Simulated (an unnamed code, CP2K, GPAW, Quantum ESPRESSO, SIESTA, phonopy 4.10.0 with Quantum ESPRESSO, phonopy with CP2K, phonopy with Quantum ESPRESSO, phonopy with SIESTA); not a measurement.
# Sr2C (Fm-3m): zone-centre modes from displaced atoms

Wanted: relaxed cell and Γ modes of Sr2C (Fm-3m), from more than one program.

Program: Quantum ESPRESSO 7.5. Level of theory: DFT LDA, scalar-relativistic, plane waves, JTH PAW pseudopotentials (first level). Results are calculated unless marked as measured.

The structure was built from a prototype and need not be the compound's stable phase.

## 1. Starting point

Symmetry: Fm-3m, No. 225, cubic system. The conventional cell has a = 7.251 Å, b = 7.251 Å, c = 7.251 Å, α = 90.00°, β = 90.00°, γ = 90.00°. Sr has 4 C at 3.14 Å nearest. Nearest to C lie 8 Sr at 3.14 Å. Farther neighbours are not listed.

## 2. A probe with smearing

A cheap run with smearing and empty bands tells whether the crystal has a gap, which sets the smearing width and the k meshes later on.

This step: DFT LDA, scalar-relativistic, plane waves, PAW; PAW set soft_1 (unnamed code).

File input.yaml:

```yaml
crystal:
  lattice:
    - [0.0, 3.62562, 3.62562]
    - [3.62562, 0.0, 3.62562]
    - [3.62562, 3.62562, 0.0]
  atoms:
    - { symbol: Sr, position: [0.25, 0.25, 0.25] }
    - { symbol: Sr, position: [0.75, 0.75, 0.75] }
    - { symbol: C, position: [0.0, 0.0, 0.0] }
kpoints:
  mp_grid: { grid: [4, 4, 4] }
hamiltonian:
  xc: lda
  pseudopotentials: { kind: paw, paw: { folder: soft_1 }, xc_functional: pbe }
scf:
  occupations: { method: gaussian, width: 0.1 }
output:
  forces: true
  stress: true
  eigenvalues: true
```

Launch:

```bash
$ dft run input.yaml --threads 4 --pin off --max-ram 9216MiB --backend cpu --events-out ev --progress --plain --runs-dir out
```

Numbers of over 12 decimals in the logs are rounded to 6 here.

Output:

```text
Engine: dft, x86_64-unknown-linux-gnu
Pseudopotentials: kind: paw
Pseudopotential: Sr, paw, valence charge 10, recommended cutoff 420 eV (normal), soft_1/Sr.paw
Pseudopotential: C, paw, valence charge 4, recommended cutoff 420 eV (normal), soft_1/C.paw
Functional definition: SPW92
  exchange = slater_x
  correlation = pw_c
Crystal: 3 atoms, lattice volume = 95.318 Å³
Basis set: ecut = 420 eV, 1837 PW (Γ)
Bands: 16, of which v1, the nominal top of the filled ones, is band 12 counted from 1 (11 counted from 0)
Symmetry: 48 space group operations
Space group: Fm-3m (ITA 225), of the structure as read, at distance tolerance 4.6e-5 Å
k-points: 8 of 64
Non-local potential: Sr, projectors of the file, l = 0: 3, l = 1: 2, l = 2: 2
Non-local potential: C, projectors of the file, l = 0: 2, l = 1: 2, l = 2: 1
PAW form: soft (Blöchl's): semilocal exchange-correlation on the pseudo side does not see the compensation charge
[...]
E_ewald      = -1327.109041
  E_core_change = 0.651102  (= ΣΔE_core)
  E_smearing   = -0.005366  (= −TS)
  E_closure    = 0.000000  (closes the sum)
  Σ components = -7129.296054   (vs F -7129.296054, Δ=0.00e0)
--- Forces (eV/Å), atoms counted from 1 ---
  atom   1  Sr     0.00000000    -0.00000000    -0.00000000
  atom   2  Sr     0.00000000    -0.00000000     0.00000000
  atom   3  C     -0.00000000    -0.00000000    -0.00000000
  max |Σ_I F_I| component: 1.11e-16 eV/Å
--- Stress (GPa, compression-positive) ---
       -7.631413       0.000000       0.000000
        0.000000      -7.631413       0.000000
        0.000000      -0.000000      -7.631413
  P = ⅓ Tr σ = -7.6314 GPa (-76.314 kbar)
--- Band table (eV; the first three rows and the last of 8) ---
  k-point 0: bands = [... 8 lower, -1.8444, 5.0032, 5.0032, 5.0032, 5.2779, 7.2374, 7.2374, 10.1818]
  k-point 1: bands = [... 8 lower, -1.6717, 4.2283, 5.2454, 5.2454, 7.0796, 7.5848, 7.5848, 8.9513]
  k-point 2: bands = [... 8 lower, -1.5076, 4.2832, 5.5235, 5.5235, 7.8215, 8.1163, 8.2530, 8.2530]
  k-point 7: bands = [... 8 lower, -1.4306, 4.8233, 4.8233, 5.7794, 6.2137, 8.1762, 8.1762, 9.2815]
[key lines of the parts left out:]
SCF converged after 7 iterations
Free energy (F): -7129.296054 eV
Fermi energy:    5.924792 eV
```

Elapsed: 0.5 s, on 4 threads of Intel Xeon at 2.70GHz, shared host; peak memory 0.32 GiB.

Worked out from the results:

* pressure: -7.631 GPa
* volume per atom: 31.77 Å³
* gap on the k-mesh: 0 eV

No gap opens on this mesh, so smearing is kept; the start stands at -7.6 GPa.

## 3. The level's own cell, Quantum ESPRESSO LDA

A level has its own equilibrium cell, which is sought here; levels that aren't relaxed below take the first one's cell. Plane waves with JTH PAW potentials: the basis doesn't move with the atoms and converges with the cutoff.

This step: DFT LDA, scalar-relativistic, plane waves, JTH PAW pseudopotentials (Quantum ESPRESSO 7.5).

File relax.py:

```python
import os
import numpy as np
from ase.io import read, write
from ase.calculators.espresso import Espresso, EspressoProfile
from ase.constraints import FixSymmetry
from ase.optimize import BFGS
from ase.filters import FrechetCellFilter

def calculator(label):
    return Espresso(profile=EspressoProfile(command='mpirun -n 4 pw.x -nk 4', pseudo_dir=os.path.abspath('pseudo')), directory=label,
                    pseudopotentials={'Sr': 'Sr.upf', 'C': 'C.upf'}, kpts=(10, 10, 10),
                    input_data=dict(ecutwfc=68.0, ecutrho=340.0, occupations='smearing', smearing='fd', degauss=0.00735, conv_thr=1e-10,
                                    mixing_beta=0.7, electron_maxstep=200, tprnfor=True, tstress=True, disk_io='none'))

atoms = read('POSCAR')
atoms.set_constraint(FixSymmetry(atoms, symprec=1e-3))
atoms.calc = calculator('relax')
opt = BFGS(FrechetCellFilter(atoms), trajectory='relax.traj')
if not opt.run(fmax=0.002, steps=80):
    raise RuntimeError('relaxation not converged')
print('cell', atoms.cell.cellpar().round(4), 'volume per atom', round(atoms.get_volume() / len(atoms), 4))
```

File POSCAR:

```
Sr C 
 1.0000000000000000
     0.0000000000000000    3.6256200000000001    3.6256200000000001
     3.6256200000000001    0.0000000000000000    3.6256200000000001
     3.6256200000000001    3.6256200000000001    0.0000000000000000
 Sr  C  
   2   1
Direct
  0.2500000000000000  0.2500000000000000  0.2500000000000000
  0.7500000000000000  0.7500000000000000  0.7500000000000000
  0.0000000000000000  0.0000000000000000 -0.0000000000000000
```

Launch:

```bash
$ python relax.py
```

Output:

```text
[clock times left out]
Step          Energy          fmax
BFGS:    0    -7118.892771        1.526244
BFGS:    1    -7118.990077        1.450512
BFGS:    2    -7119.613796        0.573832
BFGS:    3    -7119.692150        0.205551
BFGS:    4    -7119.701740        0.019906
BFGS:    5    -7119.701826        0.000635
cell [ 4.6067  4.6067  4.6067 60.     60.     60.    ] volume per atom 23.0433
```

Hardware: 4 MPI ranks.

The steps of the relaxation:

| step | energy less that of the first step (eV) | volume (Å³) |
| --- | --- | --- |
| 1 | 0.0000 | 95.32 |
| 2 | -0.0973 | 93.26 |
| 3 | -0.7210 | 76.36 |
| 4 | -0.7994 | 66.99 |
| 5 | -0.8090 | 69.34 |
| 6 | -0.8091 | 69.13 |

| conventional cell, symmetrised | before | after | change |
| --- | --- | --- | --- |
| a (Å) | 7.251 | 6.515 | -10.2 % |
| b (Å) | 7.251 | 6.515 | -10.2 % |
| c (Å) | 7.251 | 6.515 | -10.2 % |
| volume (Å³/atom) | 31.77 | 23.04 | -27.5 % |

The relaxed structure:

```
Sr C
1.0
     0.00000    3.25746    3.25746
     3.25746    0.00000    3.25746
     3.25746    3.25746    0.00000
Sr C
2 1
Cartesian
  1.6287 1.6287 1.6287
  4.8862 4.8862 4.8862
  0.0000 0.0000 0.0000
```

Worked out from the results:

```
volume per atom : 23.04 Å³
```

The cutoff is raised for this step, since the stress converges more slowly than the forces and a low one would shrink the cell.

## 4. Displaced cells, Quantum ESPRESSO LDA (own cell)

At the zone centre all cells move alike, so single atoms of the unit cell are moved, by 0.01 Å along the few directions that symmetry leaves unlike.

File forces.py:

```python
import os
import numpy as np
from ase.io import read, write
from ase.calculators.espresso import Espresso, EspressoProfile
from glob import glob

def calculator(label):
    return Espresso(profile=EspressoProfile(command='mpirun -n 4 pw.x -nk 4', pseudo_dir=os.path.abspath('pseudo')), directory=label,
                    pseudopotentials={'Sr': 'Sr.upf', 'C': 'C.upf'}, kpts=(10, 10, 10),
                    input_data=dict(ecutwfc=50.0, ecutrho=250.0, occupations='smearing', smearing='fd', degauss=0.00735, conv_thr=1e-10,
                                    mixing_beta=0.7, electron_maxstep=200, tprnfor=True, tstress=False, disk_io='none'))

forces = []
for name in sorted(glob('POSCAR-*')):
    atoms = read(name, format='vasp')
    atoms.calc = calculator(name.replace('POSCAR', 'disp'))
    forces.append(atoms.get_forces())
    print(name, 'energy', round(atoms.get_potential_energy(), 6), 'eV  largest force', round(float(abs(forces[-1]).max()), 5), 'eV/A', flush=True)
np.save('forces.npy', np.array(forces))
```

File POSCAR:

```
Sr C 
 1.0000000000000000
     0.0000000000000000    3.2574558999999996    3.2574559000000001
     3.2574559000000001    0.0000000000000000    3.2574559000000001
     3.2574559000000001    3.2574558999999996    0.0000000000000000
 Sr  C  
   2   1
Direct
  0.2499999999999999  0.2500000000000001  0.2500000000000000
  0.7499999999999998  0.7500000000000002  0.7499999999999999
  0.0000000000000000  0.0000000000000000  0.0000000000000000
```

File displace.py:

```python
import phonopy
from phonopy.interface.calculator import read_crystal_structure, write_supercells_with_displacements

cell, info = read_crystal_structure('POSCAR', interface_mode='vasp')
ph = phonopy.Phonopy(cell, supercell_matrix=[1, 1, 1], primitive_matrix='P')
ph.generate_displacements(distance=0.01)
write_supercells_with_displacements('vasp', ph.supercell, ph.supercells_with_displacements)
ph.save('phonopy_disp.yaml')
print(len(ph.supercells_with_displacements), 'displaced supercells of', len(ph.supercell), 'atoms')
```

Launch:

```bash
$ python displace.py
$ python forces.py
```

Output:

```text
POSCAR-001 energy -7119.697022 eV  largest force 0.02307 eV/A
POSCAR-002 energy -7119.69706 eV  largest force 0.01765 eV/A
```

The largest force components lie between 0.018 and 0.023 eV/Å. The forces are taken at 50 Ry, well under the cutoff of the relaxation, so they carry a larger basis error.

## 5. Force constants by phonopy, Quantum ESPRESSO LDA (own cell)

Forces over shifts give the constants, symmetry fills in the rest, and the drift of the forces is removed so that the acoustic modes vanish at Γ.

File phonons.py:

```python
import numpy as np
import phonopy

ph = phonopy.load('phonopy_disp.yaml', produce_fc=False, is_nac=False)
f = np.load('forces.npy')
ph.forces = f - f.mean(axis=1, keepdims=True)
ph.produce_force_constants()
ph.symmetrize_force_constants()
ph.run_qpoints([[0, 0, 0]])
print('THz', np.round(ph.qpoints.frequencies[0], 3))
ph.set_irreps([0, 0, 0], degeneracy_tolerance=0.05)
ph.show_irreps()
```

Launch:

```bash
$ python phonons.py
```

Output:

```text
THz [-0.    -0.     0.     3.837  3.837  3.837  7.366  7.366  7.366]

-------------------------------
  Irreducible representations
-------------------------------
q-point: [0. 0. 0.]
Point group: m-3m
Point group at q-point: m-3m

Original rotation matrices:

     1         2         3         4         5         6
 --------  --------  --------  --------  --------  --------
  1  0  0  -1  0  0   1  1  1  -1 -1 -1   0  1  0   0 -1  0
  0  1  0   0 -1  0   0  0 -1   0  0  1   1  0  0  -1  0  0
  0  0  1   0  0 -1  -1  0  0   1  0  0  -1 -1 -1   1  1  1

     7         8         9        10        11        12
 --------  --------  --------  --------  --------  --------
  0  0 -1   0  0  1  -1 -1 -1   1  1  1   0 -1  0   0  1  0
  1  1  1  -1 -1 -1   0  0  1   0  0 -1  -1  0  0   1  0  0
  0 -1  0   0  1  0   0  1  0   0 -1  0   0  0 -1   0  0  1

    13        14        15        16        17        18
 --------  --------  --------  --------  --------  --------
  0  0  1   0  0 -1  -1  0  0   1  0  0   0  0  1   0  0 -1
 -1 -1 -1   1  1  1   0 -1  0   0  1  0   1  0  0  -1  0  0
  1  0  0  -1  0  0   1  1  1  -1 -1 -1   0  1  0   0 -1  0

    19        20        21        22        23        24
 --------  --------  --------  --------  --------  --------
 -1  0  0   1  0  0  -1 -1 -1   1  1  1   0 -1  0   0  1  0
  1  1  1  -1 -1 -1   0  1  0   0 -1  0   0  0 -1   0  0  1
  0  0 -1   0  0  1   1  0  0  -1  0  0   1  1  1  -1 -1 -1

    25        26        27        28        29        30
 --------  --------  --------  --------  --------  --------
  0  1  0   0 -1  0   0  0 -1   0  0  1   1  0  0  -1  0  0
 -1 -1 -1   1  1  1   0 -1  0   0  1  0   0  0  1   0  0 -1
  0  0  1   0  0 -1  -1  0  0   1  0  0  -1 -1 -1   1  1  1

    31        32        33        34        35        36
 --------  --------  --------  --------  --------  --------
  1  1  1  -1 -1 -1   0  1  0   0 -1  0   0  0 -1   0  0  1
[...]
37        38        39        40        41        42
 --------  --------  --------  --------  --------  --------
[...]
43        44        45        46        47        48
 --------  --------  --------  --------  --------  --------
[...]
Transformation matrix:

 0.000  0.500  0.500
 0.500  0.000  0.500
 0.500  0.500  0.000

Rotation matrices after transformation matrix:

     E         i        C4        S4       C4^2       sgh
 --------  --------  --------  --------  --------  --------
[...]
C4        S4       C4^2       sgh       C2        sgd
 --------  --------  --------  --------  --------  --------
[...]
C4^2       sgh       C2        sgd       C3        S6
 --------  --------  --------  --------  --------  --------
[...]
C2        sgd       C3        S6        C4        S4
 --------  --------  --------  --------  --------  --------
[...]
C3        S6        C2        sgd       C3        S6
 --------  --------  --------  --------  --------  --------
[...]
C4        S4        C3        S6        C4        S4
 --------  --------  --------  --------  --------  --------
[...]
0  1  0   0 -1  0   0  0  1   0  0 -1   0  0  1   0  0 -1
  1  0  0  -1  0  0   1  0  0  -1  0  0   0 -1  0   0  1  0

    C3        S6        C2        sgd       C3        S6
 --------  --------  --------  --------  --------  --------
  0 -1  0   0  1  0  -1  0  0   1  0  0   0 -1  0   0  1  0
  0  0  1   0  0 -1   0  0  1   0  0 -1   0  0 -1   0  0  1
 -1  0  0   1  0  0   0  1  0   0 -1  0   1  0  0  -1  0  0

    C2        sgd       C3        S6        C4        S4
 --------  --------  --------  --------  --------  --------
 -1  0  0   1  0  0   0  1  0   0 -1  0   1  0  0  -1  0  0
  0  0 -1   0  0  1   0  0 -1   0  0  1   0  0 -1   0  0  1
  0 -1  0   0  1  0  -1  0  0   1  0  0   0  1  0   0 -1  0

Character table:

  1 (  -0.000): T1u
    ( 3,   0.0) ( 3, 180.0) ( 1,   0.0) ( 1, 180.0) ( 1, 180.0) ( 1,   0.0)
    ( 1,   0.0) ( 1, 180.0) ( 1, 180.0) ( 1,   0.0) ( 1, 180.0) ( 1,   0.0)
    ( 1, 180.0) ( 1,   0.0) ( 1, 180.0) ( 1,   0.0) ( 0,   0.0) ( 0,   0.0)
    ( 1, 180.0) ( 1,   0.0) ( 0,   0.0) ( 0,   0.0) ( 1,   0.0) ( 1, 180.0)
    ( 0,   0.0) ( 0,   0.0) ( 1, 180.0) ( 1,   0.0) ( 0,   0.0) ( 0,   0.0)
    ( 1,   0.0) ( 1, 180.0) ( 0,   0.0) ( 0,   0.0) ( 1,   0.0) ( 1, 180.0)
    ( 0,   0.0) ( 0,   0.0) ( 1, 180.0) ( 1,   0.0) ( 0,   0.0) ( 0,   0.0)
    ( 1, 180.0) ( 1,   0.0) ( 0,   0.0) ( 0,   0.0) ( 1,   0.0) ( 1, 180.0)

  4 (   3.837): T2g
    ( 3,   0.0) ( 3,   0.0) ( 1, 180.0) ( 1, 180.0) ( 1, 180.0) ( 1, 180.0)
    ( 1, 180.0) ( 1, 180.0) ( 1, 180.0) ( 1, 180.0) ( 1,   0.0) ( 1,   0.0)
    ( 1, 180.0) ( 1, 180.0) ( 1,   0.0) ( 1,   0.0) ( 0,   0.0) ( 0,   0.0)
    ( 1,   0.0) ( 1,   0.0) ( 0,   0.0) ( 0,   0.0) ( 1, 180.0) ( 1, 180.0)
    ( 0,   0.0) ( 0,   0.0) ( 1,   0.0) ( 1,   0.0) ( 0,   0.0) ( 0,   0.0)
    ( 1, 180.0) ( 1, 180.0) ( 0,   0.0) ( 0,   0.0) ( 1, 180.0) ( 1, 180.0)
    ( 0,   0.0) ( 0,   0.0) ( 1,   0.0) ( 1,   0.0) ( 0,   0.0) ( 0,   0.0)
    ( 1,   0.0) ( 1,   0.0) ( 0,   0.0) ( 0,   0.0) ( 1, 180.0) ( 1, 180.0)

  7 (   7.366): T1u
    ( 3,   0.0) ( 3, 180.0) ( 1,   0.0) ( 1, 180.0) ( 1, 180.0) ( 1,   0.0)
    ( 1,   0.0) ( 1, 180.0) ( 1, 180.0) ( 1,   0.0) ( 1, 180.0) ( 1,   0.0)
    ( 1, 180.0) ( 1,   0.0) ( 1, 180.0) ( 1,   0.0) ( 0,   0.0) ( 0,   0.0)
    ( 1, 180.0) ( 1,   0.0) ( 0,   0.0) ( 0,   0.0) ( 1,   0.0) ( 1, 180.0)
    ( 0,   0.0) ( 0,   0.0) ( 1, 180.0) ( 1,   0.0) ( 0,   0.0) ( 0,   0.0)
    ( 1,   0.0) ( 1, 180.0) ( 0,   0.0) ( 0,   0.0) ( 1,   0.0) ( 1, 180.0)
    ( 0,   0.0) ( 0,   0.0) ( 1, 180.0) ( 1,   0.0) ( 0,   0.0) ( 0,   0.0)
    ( 1, 180.0) ( 1,   0.0) ( 0,   0.0) ( 0,   0.0) ( 1,   0.0) ( 1, 180.0)
```

Worked out from the results:

| Item | Value |
| --- | --- |
| highest optical zone-centre mode (no LO-TO term) | 245.7 cm⁻¹ |
| lowest optical zone-centre mode | 128.0 cm⁻¹ |

No LO-TO term; unit eigenvectors of the mass-weighted matrix. Modes at Γ, with each element's share of the kinetic energy:

| mode | frequency (cm⁻¹) | symmetry | Sr % | C % |
| --- | --- | --- | --- | --- |
| 1 | 0.0 | T1u | 94 | 6 |
| 2 | 0.0 | T1u | 94 | 6 |
| 3 | 0.0 | T1u | 94 | 6 |
| 4 | 128.0 | T2g | 100 | 0 |
| 5 | 128.0 | T2g | 100 | 0 |
| 6 | 128.0 | T2g | 100 | 0 |
| 7 | 245.7 | T1u | 6 | 94 |
| 8 | 245.7 | T1u | 6 | 94 |
| 9 | 245.7 | T1u | 6 | 94 |

Displacements in mode 4 (128.0 cm⁻¹), the largest set to 1:
```
Sr1  0.00  1.00 -0.85
Sr2  0.00 -1.00  0.85
C3   0.00  0.00  0.00
```

Displacements in mode 8 (245.7 cm⁻¹), the largest set to 1:
```
Sr1  0.00  0.00 -0.07
Sr2  0.00  0.00 -0.07
C3   0.00 -0.01  1.00
```

The lowest optical mode at Γ lies at 128 cm⁻¹.

## 6. Forces on displaced atoms, SIESTA LDA TZP

Strictly confined atomic orbitals (TZP) keep the basis small; forces then carry an error of the basis and a ripple from the real-space grid.

This step: DFT LDA, numerical atomic orbitals (TZP), PseudoDojo norm-conserving pseudopotentials converted to PSML (SIESTA 5.4.2).

File forces.py:

```python
import os
import numpy as np
from ase.io import read, write
from ase.units import Rydberg
from ase.calculators.siesta import Siesta
from ase.calculators.siesta.parameters import Species
from glob import glob

def calculator(label):
    return Siesta(label='siesta', directory=label, command='mpirun -n 4 siesta < PREFIX.fdf > PREFIX.out', xc='PW92', basis_set='TZP',
                  energy_shift=0.005 * Rydberg, mesh_cutoff=800 * Rydberg, spin='non-polarized', pseudo_path=os.path.abspath('pseudo'), symlink_pseudos=True,
                  species=[Species(symbol=e, basis_set='TZP', pseudopotential=e + '.psml') for e in ['Sr', 'C']],
                  fdf_arguments={'kgrid.MonkhorstPack': ['12 0 0 0.0', '0 12 0 0.0', '0 0 12 0.0'], 'SCF.DM.Tolerance': 1e-6, 'MaxSCFIterations': 200, 'SCF.MustConverge': True,
                                 'ElectronicTemperature': '0.1 eV', 'SCF.Mixer.Weight': 0.2, 'SCF.Mixer.History': 8, 'Diag.ParallelOverK': True,
                                 'Grid.CellSampling': ['0.5 0.5 0.0', '0.5 0.0 0.5', '0.0 0.5 0.5']})

forces = []
for name in sorted(glob('POSCAR-*')):
    atoms = read(name, format='vasp')
    atoms.calc = calculator(name.replace('POSCAR', 'disp'))
    forces.append(atoms.get_forces())
    print(name, 'energy', round(atoms.get_potential_energy(), 6), 'eV  largest force', round(float(abs(forces[-1]).max()), 5), 'eV/A', flush=True)
np.save('forces.npy', np.array(forces))
```

POSCAR is that of step 4.

displace.py is that of step 4.

Launch:

```bash
$ python displace.py
$ python forces.py
```

Output:

```text
POSCAR-001 energy -2023.694911 eV  largest force 0.05709 eV/A
POSCAR-002 energy -2023.695003 eV  largest force 0.04528 eV/A
```

Numbers from this step:

```yaml
net_force_left_over_by_displaced_cell: 5.80e-4, 8.00e-4 eV/Å
```

The largest force components lie between 0.045 and 0.057 eV/Å.

(Continued in part 2 of 2.)

[Host names and launcher messages were left out of these logs when they were recorded.]

[Logs are printed without paths, hosts, clocks, repeated set-up lines and the standing remarks that a program may print on its own settings, such as how far it seeks lower states.]

[Hosts, paths, dates, database ids (printed as entryN), source tags and the programs' standing remarks are cut or masked in the printed files.]
